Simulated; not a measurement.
**Random alloy of the polar orthorhombic (Pca2_1) HfO2 with Si on Hf sites line, x = 0.0938 (96 atoms): geometry optimisation**

The cell holds 96 atoms: 29 Hf, 64 O and 3 Si. Its edges and angles: a = 10.633 Å, b = 10.228 Å, c = 10.236 Å, α = 90.2°, β = 83.6°, γ = 89.8°. It derives from HfO2 (polar orthorhombic (Pca2_1) HfO2 with Si on Hf sites) and SiO2, repeated 2×2×2. polar orthorhombic (Pca2_1) HfO2 with Si on Hf sites: 96 atoms, 3 of 32 Hf sites given to Si at random, cell and internal coordinates interpolated linearly between the end members (Vegard's rule), displaced by a Gaussian of 0.02 Å. Lattice constants are starting values near those of PBE; then relaxed.

* method: Kohn-Sham DFT, PBE, PAW (set soft_2), plane waves (and 3 further levels or steps)
* program: unnamed code
* settings of one run: cutoff 420 eV, 2×2×2 k-mesh, Fermi-Dirac occupations, smearing width 0.025 eV, threads 6, repeats 1×1×1, PAW set soft 2
* cost: 8 runs, 4.5 min in all on 1 × NVIDIA H100 80GB HBM3 with 6 threads of AMD EPYC 7R13 (Zen 3), shared host (the runs of this entry)
* notes: The highest filled and lowest empty levels differ by 4.35 eV (on the run’s k-points); a semilocal functional tends to put such gaps too low. The host structure and its lattice constant were typed by rule, without a check against the phase diagram. No spin–orbit coupling is included, so levels derived from the heavy atoms are approximate.
* energy change in the relaxation: -130.1 meV/atom
* r.m.s. displacement: 0.44 Å
* largest displacement: 0.992 Å
* free energy per atom: -5149.0180 eV/atom
* density: 9.434 g/cm³
* pressure: -0.004512 GPa
* r.m.s. force component: 0.00114 eV/Å
* spacing of highest filled and lowest empty level: 4.354 eV
* wall time of the 8 DFT runs: 4.5 min

Relaxation lowers the energy by 130 meV/atom and moves atoms by 0.44 Å r.m.s.; the r.m.s. force component goes from 0.76 to 0.0011 eV/Å. Displacements are taken in the final cell, so they leave out its strain. By the final cutoffs 14 of 207 bonded pairs parted and 24 joined. The cell grew by 4.3 % in volume.

## Random alloy of the bcc Mo-W line, x = 0.1296 (54 atoms): geometry optimisation

The cell holds 54 atoms: 47 Mo and 7 W. Its edges and angles: a = 9.490 Å, b = 9.491 Å, c = 9.490 Å, α = 90.0°, β = 90.0°, γ = 90.0°. It derives from Mo (bcc Mo-W) and W, repeated 3×3×3. bcc Mo-W: 54 atoms, 7 of 54 Mo sites given to W at random, cell and internal coordinates interpolated linearly between the end members (Vegard's rule), displaced by a Gaussian of 0.02 Å. Lattice constants are starting values near those of PBE; then relaxed.

| Quantity | Value |
| --- | --- |
| method | Kohn-Sham DFT, PBE, PAW (set soft_2), plane waves (and 2 further levels or steps) |
| program | unnamed code |
| settings of one run | cutoff 420 eV, 2×2×2 k-mesh, Fermi-Dirac occupations, smearing width 0.1 eV, threads 6, repeats 1×1×1, PAW set soft 2 |
| cost | 6 runs, 45 s in all on 1 × NVIDIA H100 80GB HBM3 with 6 threads of AMD EPYC 7R13 (Zen 3), shared host (the runs of this entry) |
| notes | Levels near the Fermi energy are neither full nor empty under the smearing, so no gap is quoted. The host structure and its lattice constant were typed by rule, without a check against the phase diagram. The levels lack spin–orbit coupling, which is large for the heavy elements here. |
| energy change in the relaxation | -7.276 meV/atom |
| r.m.s. displacement | 0.031 Å |
| largest displacement | 0.059 Å |
| free energy per atom | -5659.7802 eV/atom |
| density | 11.26 g/cm³ |
| pressure | -0.01074 GPa |
| r.m.s. force component | 0.00058 eV/Å |
| wall time of the 6 DFT runs | 45 s |

Relaxation lowers the energy by 7.28 meV/atom and moves atoms by 0.031 Å r.m.s.; the r.m.s. force component goes from 0.28 to 5.8e-4 eV/Å. Displacements are taken in the final cell, so they leave out its strain. By the final cutoffs no bond was broken or made. The cell grew by 0.0 % in volume.

### Structural relaxation of random alloy of the polar orthorhombic (Pca2_1) HfO2 with Si on Hf sites line, x = 0.1562 (96 atoms)

The cell holds 96 atoms: 27 Hf, 5 Si and 64 O. Cell: a = 11.184 Å, b = 9.769 Å, c = 10.173 Å, α = 90.0°, β = 89.9°, γ = 89.0°. It derives from HfO2 (polar orthorhombic (Pca2_1) HfO2 with Si on Hf sites) and SiO2, repeated 2×2×2. polar orthorhombic (Pca2_1) HfO2 with Si on Hf sites: 96 atoms, 5 of 32 Hf sites given to Si at random, cell and internal coordinates interpolated linearly between the end members (Vegard's rule), displaced by a Gaussian of 0.02 Å. Lattice constants are starting values near those of PBE; then relaxed.

| Item | Value |
| --- | --- |
| method | Kohn-Sham DFT, PBE, PAW (set soft_2), plane waves (and 3 further levels or steps) |
| program | unnamed code |
| settings of one run | cutoff 420 eV, 2×2×2 k-mesh, Fermi-Dirac occupations, smearing width 0.025 eV, threads 6, repeats 1×1×1, PAW set soft 2 |
| cost | 8 runs, 4.6 min in all on 1 × NVIDIA H100 80GB HBM3 with 6 threads of AMD EPYC 7R13 (Zen 3), shared host (the runs of this entry) |
| notes | The highest filled and lowest empty levels differ by 4.21 eV (on the run’s k-points); a semilocal functional tends to put such gaps too low. The host structure and its lattice constant were typed by rule, without a check against the phase diagram. No spin–orbit coupling is included, so levels derived from the heavy atoms are approximate. |
| energy change in the relaxation | -179.5 meV/atom |
| r.m.s. displacement | 0.416 Å |
| largest displacement | 0.862 Å |
| free energy per atom | -4834.6494 eV/atom |
| density | 8.94 g/cm³ |
| pressure | -0.006892 GPa |
| r.m.s. force component | 0.00553 eV/Å |
| spacing of highest filled and lowest empty level | 4.215 eV |
| wall time of the 8 DFT runs | 4.6 min |

Relaxation lowers the energy by 179 meV/atom and moves atoms by 0.42 Å r.m.s.; the r.m.s. force component goes from 0.89 to 0.0055 eV/Å. Displacements are taken in the final cell, so they leave out its strain. By the final cutoffs 22 of 211 bonded pairs parted and 8 joined. The cell grew by 6.2 % in volume.

[Hosts, paths, dates, database ids (printed as entryN), source tags and the programs' standing remarks are cut or masked in the printed files.]
